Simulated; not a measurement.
# The valence band of GaH13C4N2 as photoemission sees it, part 2 of 4

Wanted: projected DOS of GaH13C4N2, weighted into photoemission and X-ray emission spectra, at several levels of theory.

DFT, PBE, plane-wave PAW, default files, scalar-relativistic (the session's first sound run).

So far: Set-up; Self-consistent run, DOS and bands.

### Step 2. Self-consistent run, DOS and bands (continued)

Maxima picked by a test of local sharpness, so broad peaks and shoulders can be missing; peaks within 0.45 eV of a curve's cut are left out. Valence peaks, by row, the first 40 of 45 rows:

| photon energy (eV) | binding energy (eV) | height (% of the maximum within 13 eV) | main shell | its share (%) |
| --- | --- | --- | --- | --- |
| 21.2 | 8.057 | 29.4 | C 2p | 43.46 |
| 21.2 | 6.707 | 99.13 | C 2p | 53.63 |
| 21.2 | 6.457 | 100 | C 2p | 53.83 |
| 21.2 | 4.657 | 88.04 | C 2p | 57.79 |
| 21.2 | 2.957 | 44.6 | N 2p | 42.76 |
| 21.2 | 1.907 | 33.03 | N 2p | 60.21 |
| 21.2 | 0.207 | 34.23 | N 2p | 77.57 |
| 100 | 18.11 | 68.47 | N 2s | 60.25 |
| 100 | 17.56 | 76.52 | N 2s | 57.4 |
| 100 | 14.01 | 749.8 | Ga 3d | 98.04 |
| 100 | 13.06 | 101.7 | C 2s | 50.88 |
| 100 | 11.21 | 30.17 | C 2s | 37.2 |
| 100 | 10.41 | 60.97 | C 2s | 34.37 |
| 100 | 8.107 | 28.5 | N 2p | 50.17 |
| 100 | 6.707 | 78.54 | C 2p | 44.46 |
| 100 | 6.507 | 78.48 | C 2p | 44.83 |
| 100 | 4.657 | 51.35 | C 2p | 65.05 |
| 100 | 2.957 | 44.01 | N 2p | 59.85 |
| 100 | 1.907 | 33.75 | N 2p | 81.37 |
| 100 | 0.207 | 40.55 | N 2p | 90.44 |
| 1487 | 18.11 | 91.21 | N 2s | 67.04 |
| 1487 | 17.56 | 100.1 | N 2s | 65.07 |
| 1487 | 14.01 | 1115 | Ga 3d | 99.19 |
| 1487 | 11.21 | 34.72 | C 2s | 33.3 |
| 1487 | 10.41 | 66.25 | N 2s | 43.83 |
| 1487 | 8.107 | 22.2 | Ga 4s | 76.76 |
| 1487 | 6.807 | 14.38 | Ga 3d | 23.22 |
| 1487 | 5.107 | 19.67 | Ga 4s | 74.63 |
| 1487 | 3.707 | 11.56 | Ga 4s | 32.34 |
| 1487 | 2.907 | 24.06 | Ga 4p | 39.99 |
| 1487 | 1.907 | 10.83 | Ga 4p | 54.67 |
| 1487 | 0.257 | 6.117 | N 2p | 33.6 |
| 8048 | 18.16 | 128.4 | N 2s | 66.03 |
| 8048 | 17.56 | 132.9 | N 2s | 68.08 |
| 8048 | 14.01 | 241.5 | Ga 3d | 95.16 |
| 8048 | 12.96 | 80.06 | C 2s | 86.69 |
| 8048 | 11.21 | 58.71 | Ga 4s | 46.95 |
| 8048 | 10.41 | 90.8 | N 2s | 44.46 |
| 8048 | 8.057 | 100 | Ga 4s | 96.37 |
| 8048 | 6.857 | 19.42 | Ga 4s | 53.05 |

The intensity has structure finer than the step of the table below, so its rows give means over 1 eV, whole bins alone (the curve runs from -19.7 to 1.47 eV). Peaks (eV: height): Ga K-beta valence -17.9: 25.4, -2.8: 100.0; Ga K-beta valence, E along x -2.8: 170; Ga K-beta valence, E along y -17.9: 29.7, -6.9: 35.0, -2.6: 71.9; Ga K-beta valence, E along z -17.8: 36.0, -6.8: 38.4, -2.7: 58.5; Ga L3-N1 -18.2: 18.7, -11.2: 30.0, -8.0: 99.4, -5.0: 99.2.

Shapes are the site's partial DOS without matrix elements, which overweights lines from ligand s bands. Table of intensity by emission energy less the core level's binding energy, zero at the valence-band maximum; means over each step; 7 of 13 lines; values in % of the unpolarised maximum:

| emission energy less the core level's binding energy (eV) | Ga K-beta valence | Ga K-beta valence, E along x | Ga K-beta valence, E along y | Ga K-beta valence, E along z | Ga L3-N1 | N K | N K, E along x |
| --- | --- | --- | --- | --- | --- | --- | --- |
| -19 | 13.2 | 6.89 | 15.1 | 17.7 | 6.06 | 0.155 | 0.0654 |
| -18 | 24.0 | 10.6 | 27.9 | 33.6 | 16.1 | 2.18 | 0.332 |
| -17 | 16.6 | 7.00 | 18.3 | 24.6 | 7.05 | 0.841 | 0.351 |
| -16 | 7.50 | 4.18 | 7.84 | 10.5 | 2.00 | 0.163 | 0.213 |
| -15 | 5.06 | 4.15 | 4.79 | 6.25 | 1.65 | 0.486 | 0.681 |
| -14 | 5.43 | 6.21 | 4.30 | 5.79 | 2.35 | 8.25 | 9.57 |
| -13 | 6.39 | 8.53 | 4.34 | 6.29 | 3.24 | 21.8 | 53.3 |
| -12 | 7.11 | 7.78 | 5.52 | 8.02 | 10.0 | 1.91 | 3.75 |
| -11 | 9.60 | 8.12 | 8.76 | 11.9 | 26.6 | 4.42 | 0.829 |
| -10 | 10.2 | 7.88 | 10.2 | 12.6 | 20.0 | 2.69 | 1.10 |
| -9 | 11.6 | 10.1 | 11.4 | 13.4 | 28.0 | 1.99 | 0.893 |
| -8 | 20.0 | 16.7 | 20.6 | 22.8 | 80.2 | 22.1 | 9.65 |
| -7 | 32.6 | 28.6 | 33.0 | 36.1 | 29.7 | 51.8 | 67.9 |
| -6 | 30.9 | 39.5 | 24.9 | 28.2 | 36.8 | 38.0 | 56.9 |
| -5 | 35.4 | 57.5 | 23.6 | 25.1 | 89.5 | 15.4 | 20.7 |
| -4 | 60.4 | 99.4 | 41.7 | 40.1 | 44.5 | 18.5 | 21.7 |
| -3 | 94.7 | 160 | 67.9 | 56.2 | 17.2 | 38.7 | 8.93 |
| -2 | 81.2 | 124 | 66.8 | 53.2 | 7.40 | 39.2 | 25.2 |
| -1 | 44.8 | 59.3 | 41.7 | 33.3 | 3.28 | 9.26 | 2.25 |
| 0 | 24.7 | 26.3 | 26.8 | 20.9 | 1.98 | 49.5 | 3.61 |

Window up to 10.2 eV. Shell moments, by row:

| element | shell | occupied states an atom | centre of occupied part (eV) | rms width of occupied part (eV) | centre up to the window's top (eV) | rms width up to the window's top (eV) |
| --- | --- | --- | --- | --- | --- | --- |
| C | 2s | 1.026 | -13.39 | 2.934 | -7.374 | 9.527 |
| C | 2p | 3.304 | -6.369 | 2.852 | -2.137 | 6.927 |
| Ga | 4s | 0.949 | -7.577 | 3.705 | -0.8626 | 7.292 |
| Ga | 4p | 1.475 | -5.674 | 5.311 | 2.637 | 6.428 |
| Ga | 3d | 9.978 | -13.89 | 1.173 | -13.86 | 1.427 |
| H | 1s | 0.8528 | -6.821 | 3.958 | -0.6971 | 7.668 |
| N | 2s | 1.269 | -15.02 | 4.509 | -8.704 | 10.46 |
| N | 2p | 4.086 | -5.172 | 4.011 | -2.783 | 6.197 |

Broadened DOS, unweighted empty DOS against E, zero at the valence-band maximum; read off at these points:

| E (eV) | broadened DOS, unweighted empty DOS (states/eV/cell) |
| --- | --- |
| 2.750 | 7.0e-4 |
| 3.000 | 0.0351 |
| 3.250 | 0.455 |
| 3.500 | 2.25 |
| 3.750 | 5.05 |
| 4.000 | 7.59 |
| 4.250 | 9.33 |
| 4.500 | 9.32 |
| 4.750 | 8.77 |
| 5.000 | 8.46 |
| 5.250 | 8.90 |
| 5.500 | 9.82 |
| 5.750 | 10.4 |
| 6.000 | 10.5 |
| 6.250 | 10.4 |
| 6.500 | 10.4 |
| 6.750 | 10.4 |
| 7.000 | 10.6 |
| 7.250 | 10.8 |
| 7.500 | 11.1 |
| 7.750 | 11.4 |
| 8.000 | 12.1 |
| 8.168 | 12.4 |
| 8.250 | 12.4 |
| 8.500 | 11.9 |
| 8.750 | 11.4 |
| 9.000 | 11.4 |
| 9.250 | 12.4 |
| 9.500 | 13.5 |

Recipe: projected DOS times atomic cross section and asymmetry factor (linear light, 10° from the polarisation), occupied states only, Fermi edge at 77 K, a Lorentzian width of 0.2 eV growing by 0 eV per eV of binding energy, and a resolution of 0.45 eV. Curves are cut 10 eV under the photon energy, above any shell that the free atom's threshold puts out of reach, or at the lower edge of the window: 10.3 eV at 21.2 eV, 19.8 eV at 100 eV, 19.8 eV at 1486.7 eV and 19.8 eV at 8047.8 eV. Matrix elements of the solid and inelastic losses aren't modelled, nor non-dipole terms, which matter above 3 keV.

How the area divides among the shells (%):

| shell | 21.2 eV | 100 eV | 1486.7 eV | 8047.8 eV |
| --- | --- | --- | --- | --- |
| C 2s | 0.1 | 9.9 | 9.3 | 17.3 |
| C 2p | 44.6 | 11.3 | 0.4 | 0.1 |
| Ga 4s | 0.0 | 0.5 | 4.0 | 33.4 |
| Ga 4p | 0.7 | 0.1 | 2.0 | 4.1 |
| Ga 3d | 0.0 | 52.5 | 72.7 | 22.6 |
| H 1s | 27.2 | 2.9 | 0.2 | 0.2 |
| N 2s | 0.0 | 7.8 | 10.6 | 22.0 |
| N 2p | 27.3 | 15.1 | 0.8 | 0.2 |

At this level the gap is 3.45 eV on the path.

### Step 3. With r²SCAN

This step: DFT, r2SCAN, plane-wave PAW, default files, scalar-relativistic.

The run is repeated with r²SCAN on the same cell, to see how much the levels hang on the functional.

input.yaml

```yaml
crystal:
  lattice:
    - [6.433141, 0.0, 0.0]
    - [1.656468, 6.972119, 0.0]
    - [2.504846, 0.710069, 8.45385]
  atoms:
    - { symbol: Ga, position: [0.548081, 0.089008, 0.125101] }
    - { symbol: Ga, position: [0.451919, 0.910992, 0.874899] }
    - { symbol: "N", position: [0.499489, 0.17617, 0.905433] }
    - { symbol: "N", position: [0.500511, 0.82383, 0.094567] }
    - { symbol: "N", position: [0.341105, 0.220697, 0.28898] }
    - { symbol: "N", position: [0.658895, 0.779303, 0.71102] }
    - { symbol: C, position: [0.301625, 0.767856, 0.206955] }
    - { symbol: C, position: [0.588247, 0.741569, 0.578638] }
    - { symbol: C, position: [0.305089, 0.330555, 0.89761] }
    - { symbol: C, position: [0.694911, 0.669445, 0.10239] }
    - { symbol: C, position: [0.897047, 0.752316, 0.674887] }
    - { symbol: C, position: [0.411753, 0.258431, 0.421362] }
    - { symbol: C, position: [0.698375, 0.232144, 0.793045] }
    - { symbol: C, position: [0.102953, 0.247684, 0.325113] }
    - { symbol: H, position: [0.151403, 0.871908, 0.194536] }
    - { symbol: H, position: [0.358983, 0.162174, 0.529235] }
    - { symbol: H, position: [0.205628, 0.922715, 0.875989] }
    - { symbol: H, position: [0.658978, 0.592033, 0.545713] }
    - { symbol: H, position: [0.320032, 0.4647, 0.937463] }
    - { symbol: H, position: [0.021965, 0.399086, 0.348381] }
    - { symbol: H, position: [0.152241, 0.288285, 0.971829] }
    - { symbol: H, position: [0.592939, 0.23874, 0.393031] }
    - { symbol: H, position: [0.966022, 0.842754, 0.567575] }
    - { symbol: H, position: [0.048257, 0.212159, 0.227768] }
    - { symbol: H, position: [0.679968, 0.5353, 0.062537] }
    - { symbol: H, position: [0.847759, 0.711715, 0.028171] }
    - { symbol: H, position: [0.688073, 0.238213, 0.670005] }
    - { symbol: H, position: [0.641017, 0.837826, 0.470765] }
    - { symbol: H, position: [0.848597, 0.128092, 0.805464] }
    - { symbol: H, position: [0.794372, 0.077285, 0.124011] }
    - { symbol: H, position: [0.715031, 0.375693, 0.813542] }
    - { symbol: H, position: [0.311927, 0.761787, 0.329995] }
    - { symbol: H, position: [0.341022, 0.407967, 0.454287] }
    - { symbol: H, position: [0.978035, 0.600914, 0.651619] }
    - { symbol: H, position: [0.407061, 0.76126, 0.606969] }
    - { symbol: H, position: [0.951743, 0.787841, 0.772232] }
    - { symbol: H, position: [0.711468, 0.637535, 0.224755] }
    - { symbol: H, position: [0.033978, 0.157246, 0.432425] }
    - { symbol: H, position: [0.288532, 0.362465, 0.775245] }
    - { symbol: H, position: [0.284969, 0.624307, 0.186458] }
kpoints:
  mp_grid: { grid: [4, 4, 4] }
  band_path:
    path:
      - [[0.0, 0.0, 0.0], [0.0, 0.0, -0.5]]
      - [[0.0, -0.5, 0.0], [0.0, 0.0, 0.0], [-0.5, 0.0, 0.0]]
      - [[-0.5, -0.5, -0.5], [0.0, 0.0, 0.0], [-0.5, -0.5, 0.0]]
      - [[-0.5, 0.0, -0.5], [0.0, 0.0, 0.0], [0.0, -0.5, -0.5]]
    npoints: 8
scf:
  occupations: { method: fermi_dirac, width: 0.02 }
  n_extra_bands: 40
hamiltonian:
  xc: r2scan
  pseudopotentials: { kind: paw }
output:
  forces: true
  stress: true
  dos:
    projected:
      site_lists:
        Ga: [0, 1]
        "N": [2, 3, 4, 5]
        C: [6, 7, 8, 9, 10, 11, 12, 13]
        H: [14, 15, 16, 17, 18, 19, 20, 21, 22, 23, 24, 25, 26, 27, 28, 29, 30, 31, 32, 33, 34, 35, 36, 37, 38, 39]
    de: 0.05
    e_range: [-36, 12]
    nscf_kmesh: { grid: [6, 6, 4] }
  fatbands: true
```

On the command line:

```console
$ dft run input.yaml --threads 2 --pin off --max-ram 6144MiB --backend cpu --events-out ev --progress --plain --runs-dir out
```

Numbers of over 12 decimals in the logs are rounded to 6 here.

Output:

```text
[...]
Crystal: 40 atoms, lattice volume = 379.177 Å³
Basis set: ecut = 500 eV, 9643 PW (Γ), exchange–correlation on 192×216×288 points (64 copies of the dense FFT grid, shifted against one another)
Bands: 92, of which v1, the nominal top of the filled ones, is band 52 counted from 1 (51 counted from 0)
Symmetry: 2 space group operations
[...]
k-points: 36 of 64
[...]
SCF iter   1: F=—  HF=-11553.746209 eV  |F-HF|=—  |Δ(HF+E_count)|=         —  Δρ=9.64e-3  dr2=3.12e-1  dr2_τ=2.25e0  ethr=1.77e-3  ⟨swp⟩=6.0  Hψ=15051  notcnv=0  defer=318
[...]
SCF iter   9: F=-11553.136201 eV  HF=-11553.136201 eV  |F-HF|=1.69e-8  |Δ(HF+E_count)|=   1.31e-8  Δρ=2.26e-6  dr2=1.79e-8  dr2_τ=1.21e-9  ethr=9.62e-11  ⟨swp⟩=14.3  Hψ=21919  notcnv=0
SCF 1 converged in 9 iterations: F = -11553.136201 eV  dr2 = 1.79e-8
[...]
NSCF: frozen V_eff on 60 k-points
[...]
SCF converged after 9 iterations
Free energy (F): -11553.136201 eV
[...]
Internal energy: -11553.136201 eV  (E = F + TS)
E sigma→0 (E₀):  -11553.136201 eV
Fermi energy:    2.822290 eV
[...]
--- Forces (eV/Å), atoms counted from 1 ---
  atom   1  Ga    -0.10972027    -0.04259796    -0.06123164
  atom   2  Ga     0.10972027     0.04259796     0.06123164
  atom   3  N     -0.00492597    -0.15187981     0.10964091
  atom   4  N      0.00492597     0.15187981    -0.10964091
  atom   5  N      0.01628429    -0.08987782    -0.06695598
  atom   6  N     -0.01628429     0.08987782     0.06695598
  atom   7  C     -0.08398999    -0.01792249     0.10315424
  atom   8  C     -0.05208476    -0.01846918    -0.08760934
  atom   9  C     -0.09182774     0.08863335    -0.03272630
  atom  10  C      0.09182774    -0.08863335     0.03272630
  atom  11  C      0.11554651    -0.00206022    -0.02694292
  atom  12  C      0.05208476     0.01846918     0.08760934
  atom  13  C      0.08398999     0.01792249    -0.10315424
  atom  14  C     -0.11554651     0.00206022     0.02694292
  atom  15  H      0.21586567    -0.15072025     0.00676430
  atom  16  H      0.04909104     0.12567835    -0.20278718
  atom  17  H      0.18223276     0.01092050     0.02890974
  atom  18  H     -0.02105281     0.21592028     0.08402324
  atom  19  H     -0.07082807    -0.22769964    -0.06813869
  atom  20  H      0.06157368    -0.22973992    -0.03867414
  atom  21  H      0.22185280     0.02596452    -0.13833841
  atom  22  H     -0.24722360     0.02521971     0.02176311
  atom  23  H     -0.08755993    -0.10806894     0.21418467
  atom  24  H      0.17340252     0.07254150     0.17684961
  atom  25  H      0.07082807     0.22769964     0.06813869
  atom  26  H     -0.22185280    -0.02596452     0.13833841
  atom  27  H      0.05836460     0.00152411     0.25282744
  atom  28  H     -0.04909104    -0.12567835     0.20278718
  atom  29  H     -0.21586567     0.15072025    -0.00676430
  atom  30  H     -0.18223276    -0.01092050    -0.02890974
  atom  31  H     -0.11487563    -0.22352554    -0.01369884
  atom  32  H     -0.05836460    -0.00152411    -0.25282744
  atom  33  H      0.02105281    -0.21592028    -0.08402324
  atom  34  H     -0.06157368     0.22973992     0.03867414
  atom  35  H      0.24722360    -0.02521971    -0.02176311
  atom  36  H     -0.17340252    -0.07254150    -0.17684961
  atom  37  H     -0.10997436     0.06453786    -0.23570160
  atom  38  H      0.08755993     0.10806894    -0.21418467
  atom  39  H      0.10997436    -0.06453786     0.23570160
  atom  40  H      0.11487563     0.22352554     0.01369884
  max |Σ_I F_I| component: 1.08e-16 eV/Å
--- Stress (GPa, compression-positive) ---
       -2.072581      -0.040585      -0.097655
       -0.040586      -2.141395      -0.152091
       -0.097656      -0.152091      -2.297805
  P = ⅓ Tr σ = -2.1706 GPa (-21.706 kbar)
--- Band table (eV; the first three rows and the last of 36) ---
  k-point 0: bands = [... 48 lower, -1.0264, -0.7083, 0.6276, 0.6523, 4.7690, 5.5754, 5.8644, 5.9707, ... 36 higher]
  k-point 1: bands = [... 48 lower, -1.0291, -0.7624, 0.5755, 0.7140, 4.8805, 5.5103, 5.6692, 5.7832, ... 36 higher]
  k-point 2: bands = [... 48 lower, -1.0285, -0.8186, 0.5524, 0.7471, 4.9909, 5.5203, 5.5648, 5.5717, ... 36 higher]
  k-point 35: bands = [... 48 lower, -1.1614, -1.1313, 0.7146, 0.7546, 4.9947, 5.2737, 5.4909, 5.7888, ... 36 higher]
```

The job ended after 6.9 min (2 threads of Arm Neoverse V1, shared host; peak memory 2.4 GiB; 14 min of CPU time).

This step gave:

```
free energy                                    : -11553.1362 eV
Fermi energy                                   : 2.822 eV
pressure                                       : -2.171 GPa
gap on the k-mesh                              : 3.821 eV
share of occupied states in no projected shell : 0.0078 of the occupied states in the window
gap on the path                                : 3.821 eV
least direct gap on the path                   : 3.944 eV
```

The electronic bands at the labelled points (eV, zero at the valence-band maximum; v1 is the highest filled band, c1 the lowest empty one):

| point | v4 | v3 | v2 | v1 | c1 | c2 | c3 | c4 |
| --- | --- | --- | --- | --- | --- | --- | --- | --- |
| Γ | -1.93 | -1.61 | -0.27 | -0.25 | 3.87 | 4.68 | 4.97 | 5.07 |
| halfway | -1.93 | -1.66 | -0.32 | -0.18 | 3.98 | 4.61 | 4.77 | 4.88 |
| X | -1.93 | -1.72 | -0.35 | -0.15 | 4.09 | 4.62 | 4.67 | 4.67 |
| jump to Y | -2.04 | -1.77 | -0.39 | 0.00 | 3.94 | 4.81 | 4.84 | 4.88 |
| halfway | -1.99 | -1.69 | -0.36 | -0.08 | 3.96 | 4.52 | 4.87 | 5.00 |
| Γ | -1.93 | -1.61 | -0.27 | -0.25 | 3.87 | 4.68 | 4.97 | 5.07 |
| halfway | -1.95 | -1.69 | -0.40 | -0.12 | 4.17 | 4.57 | 4.61 | 4.98 |
| Z | -1.97 | -1.80 | -0.46 | -0.07 | 4.34 | 4.53 | 4.63 | 4.79 |
| jump to R | -2.06 | -2.03 | -0.18 | -0.14 | 4.10 | 4.38 | 4.59 | 4.89 |
| halfway | -1.99 | -1.84 | -0.26 | -0.15 | 4.26 | 4.33 | 4.63 | 4.82 |
| Γ | -1.93 | -1.61 | -0.27 | -0.25 | 3.87 | 4.68 | 4.97 | 5.07 |
| halfway | -1.99 | -1.77 | -0.32 | -0.14 | 4.10 | 4.51 | 4.79 | 4.81 |
| T | -2.01 | -1.98 | -0.38 | -0.04 | 4.31 | 4.47 | 4.69 | 4.72 |
| jump to U | -2.00 | -1.85 | -0.28 | -0.16 | 4.22 | 4.27 | 4.78 | 4.99 |
| halfway | -1.96 | -1.73 | -0.30 | -0.19 | 4.24 | 4.47 | 4.57 | 5.05 |
| Γ | -1.93 | -1.61 | -0.27 | -0.25 | 3.87 | 4.68 | 4.97 | 5.07 |
| halfway | -1.98 | -1.76 | -0.36 | -0.07 | 4.12 | 4.19 | 4.77 | 4.99 |
| V | -2.06 | -1.89 | -0.18 | -0.15 | 3.82 | 4.57 | 4.63 | 4.78 |

Of the projections kept (Ga s, Ga p, N s, N p, C s, C p, H s, not projected), the largest for each band there; the rest of the weight can lie on other orbitals:

| point | v4 | v3 | v2 | v1 | c1 | c2 | c3 | c4 |
| --- | --- | --- | --- | --- | --- | --- | --- | --- |
| Γ | N p 0.56 | N p 0.49 | N p 0.67 | N p 0.75 | H s 0.39 | Ga p 0.42 | C p 0.21 | Ga p 0.39 |
| X | N p 0.56 | N p 0.46 | N p 0.72 | N p 0.72 | H s 0.27 | N s 0.22 | H s 0.38 | Ga p 0.42 |
| Y | N p 0.53 | N p 0.49 | N p 0.68 | N p 0.76 | Ga p 0.33 | H s 0.28 | Ga p 0.30 | H s 0.27 |
| Γ | N p 0.56 | N p 0.49 | N p 0.67 | N p 0.75 | H s 0.39 | Ga p 0.42 | C p 0.21 | Ga p 0.39 |
| Z | N p 0.57 | N p 0.50 | N p 0.67 | N p 0.74 | H s 0.21 | Ga p 0.23 | H s 0.36 | H s 0.27 |
| R | N p 0.52 | N p 0.50 | N p 0.71 | N p 0.74 | Ga p 0.45 | H s 0.22 | Ga p 0.23 | H s 0.26 |

Simulated valence spectra by photon energy, shown to 13 eV, since a deeper line would dwarf them at some energies; the 100 % can be that line's tail at the edge; this run's widths, added to any smearing of the DOS itself: Gaussian 0.35 eV, Lorentzian 0.05 eV. The intensity by binding energy, zero at the valence-band maximum; values in % of the maximum within 13 eV:

| binding energy (eV) | 21.2 eV | 150 eV | 1253.6 eV | 1486.7 eV | 5414.7 eV |
| --- | --- | --- | --- | --- | --- |
| -1.0 | 0.215 | 0.311 | 0.147 | 0.140 | 0.106 |
| -0.5 | 0.635 | 0.806 | 0.293 | 0.277 | 0.193 |
| 0.0 | 27.2 | 32.0 | 8.89 | 8.23 | 4.77 |
| 0.5 | 17.7 | 21.0 | 6.86 | 6.51 | 4.70 |
| 1.0 | 0.766 | 0.963 | 0.436 | 0.423 | 0.372 |
| 1.5 | 5.53 | 6.52 | 3.40 | 3.38 | 3.48 |
| 2.0 | 37.1 | 42.4 | 20.4 | 20.3 | 20.6 |
| 2.5 | 4.43 | 5.42 | 3.88 | 3.93 | 4.39 |
| 3.0 | 49.2 | 62.4 | 43.1 | 43.4 | 45.9 |
| 3.5 | 7.87 | 9.11 | 6.37 | 6.53 | 8.83 |
| 4.0 | 20.3 | 18.3 | 11.2 | 11.6 | 17.8 |
| 4.5 | 61.3 | 38.5 | 14.4 | 14.8 | 28.3 |
| 5.0 | 64.5 | 40.6 | 20.1 | 21.5 | 48.4 |
| 5.5 | 52.4 | 33.2 | 18.1 | 19.5 | 45.2 |
| 6.0 | 8.93 | 7.16 | 2.29 | 2.20 | 2.42 |
| 6.5 | 98.9 | 80.8 | 21.1 | 19.5 | 12.7 |
| 7.0 | 88.6 | 77.0 | 26.4 | 25.2 | 21.0 |
| 7.5 | 24.9 | 21.1 | 7.45 | 7.16 | 6.39 |
| 8.0 | 15.5 | 15.6 | 13.6 | 15.2 | 40.0 |
| 8.5 | 23.7 | 25.6 | 21.3 | 23.3 | 56.1 |
| 9.0 | 0.815 | 1.51 | 1.18 | 1.19 | 1.76 |
| 9.5 | 0.308 | 1.24 | 0.996 | 0.963 | 0.858 |
| 10.0 | 0.221 | 1.71 | 1.47 | 1.42 | 1.15 |
| 10.5 | 1.50 | 14.1 | 13.8 | 13.7 | 13.2 |
| 11.0 | - | 93.3 | 92.9 | 92.7 | 90.6 |
| 11.5 | - | 21.9 | 21.9 | 21.9 | 22.9 |
| 12.0 | - | 22.8 | 23.3 | 23.5 | 27.1 |
| 12.5 | - | 5.66 | 4.70 | 4.40 | 2.43 |

Spectra as before, but with a recipe of its own (widths, and in some runs the light), which changes peak heights and what is resolved: Gaussian 0.35 eV, Lorentzian 0.05 eV plus 0 times the binding energy, unpolarised light, analyser at 45°, Fermi edge at 300 K; some photon energies differ too.

Side by side:

| quantity | this run | base run | difference |
| --- | --- | --- | --- |
| gap on the path (eV) | 3.8208 | 3.4549 | 0.366 |
| least direct gap on the path (eV) | 3.9443 | 3.5644 | 0.380 |
| gap on the k-mesh (eV) | 3.8208 | 3.4549 | 0.366 |

The two runs differ clearly in the least direct gap on the path: 3.94 eV against 3.56 eV.

At this level the gap is 3.82 eV on the path.

(Continued in part 3 of 4.)

[Logs are printed without paths, hosts, clocks, repeated set-up lines and the standing remarks that a program may print on its own settings, such as how far it seeks lower states.]

[Hosts, paths, dates, database ids (printed as entryN), source tags and the programs' standing remarks are cut or masked in the printed files.]

[Maps of the electrostatic potential energy from the program leave out the sawtooth potential of an applied field or a dipole correction, so their vacuum need not be flat; work functions include it.]

[Peak lists hold at most the 14 tallest peaks of each spectrum; further lines can be left out.]
